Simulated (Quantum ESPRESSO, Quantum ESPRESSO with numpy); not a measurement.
## GaN: Seebeck coefficient, 300 K against p-type doping, fitted and tested on a withheld row

System: GaN, 1 Ga and 1 N in the cell, space group F-43m. Cell as run: a = 3.179, b = 3.179, c = 3.179 Å, angles 60.0, 60.0, 60.0°, 2 atoms. From the study “Band extrema and thermoelectric coefficients of GaN”.

Method: DFT PBEsol, scalar-relativistic, plane waves, GBRV ultrasoft pseudopotentials (Quantum ESPRESSO 7.5). Settings shared by all rows: cutoff 45 Ry. The valence top is 3-fold degenerate, so holes have several branches whose masses depend on direction. Spin–orbit coupling, left out here, would split a branch off, which lowers the hole density of states and the p-type Seebeck coefficient. Semilocal functionals usually give gaps that are too small, and light masses that are too light along with them. Spin–orbit coupling is left out, which can shift and split bands of the heavier elements.

Mean of the diagonal.

The table, with one value held back:

```csv
p-type doping (cm⁻³),"Seebeck coefficient, 300 K (μV/K)"
1.000e17,?
1.000e18,644.1
3.000e18,549.6
1.000e19,446.2
3.000e19,352.5
1.000e20,251.7
3.000e20,163.4
1.000e21,80.6
```

Fit the rows given and predict the Seebeck coefficient, 300 K at p-type doping = 1.000e17 cm⁻³.

**Law.** For a non-degenerate semiconductor the Seebeck coefficient moves by (k/e) ln 10 = 198 μV/K for each decade of carriers, a straight line in log10 n. Only rows with |S| over 200 μV/K (a picked bound, near the onset of degeneracy) and past any maximum of |S| are used. In symbols, S = c0 + c1 log10 n, with Seebeck coefficient, 300 K in μV/K.

**Fit.** Least squares on 5 rows: the means are 18.9908 for log10 n and 448.82 for the value; the sums about the means are Sxx = 2.50063 and Sxy = -491.053. So c1 = Sxy/Sxx = -196.371 and c0 = 448.82 − c1 × 18.9908 = 4178.07.

```csv
p-type doping (cm⁻³),log10 n,computed,fit,computed − fit
1.000e18,18,644.1,643.39,0.71
3.000e18,18.477,549.6,549.72,-0.12
1.000e19,19,446.2,447.02,-0.82
3.000e19,19.477,352.5,353.35,-0.85
1.000e20,20,251.7,250.65,1.05
```

The slope is -196 μV/K a decade, 99 % of the non-degenerate 198.

**Prediction.** At p-type doping = 1.000e17 cm⁻³, log10 n = 17, so the law predicts 839.76 μV/K. The computed value is 842.5 μV/K, 2.74 above the prediction (0.3 % of it). The row lies beyond the fitted rows, so this is an extrapolation. The miss is 3.5 times the rms residual of the fit, 0.78.

Wall times in the study that this comes from, which may hold more runs than are used here (Quantum ESPRESSO's pw.x, PBEsol, GaN, 2 atoms, cutoff 45 Ry), all on 4 MPI ranks of Arm Neoverse V1, shared host:

| run | k-mesh | dense mesh | runs | wall time |
| --- | --- | --- | --- | --- |
| SCF | 8×8×8 | – | 1 | 2.5 s |
| cell relaxation | 10×10×10 | – | 1 | 9.3 s |
| SCF | 10×10×10 | – | 1 | 3.6 s |
| states at fixed density | 18×18×18 | 18×18×18 | 1 | 7.4 s |
| bands at fixed density | – | – | 2 | 2.5 to 3.6 s each |

Each time is that of one step. Some steps read the files of earlier runs, which need not all be listed here.

[Launcher and loader lines and one remark on files are left out of these logs.]

[Logs are printed without paths, hosts, clocks, repeated set-up lines and the standing remarks that a program may print on its own settings, such as how far it seeks lower states.]

[Hosts, paths, dates, database ids (printed as entryN), source tags and the programs' standing remarks are cut or masked in the printed files.]
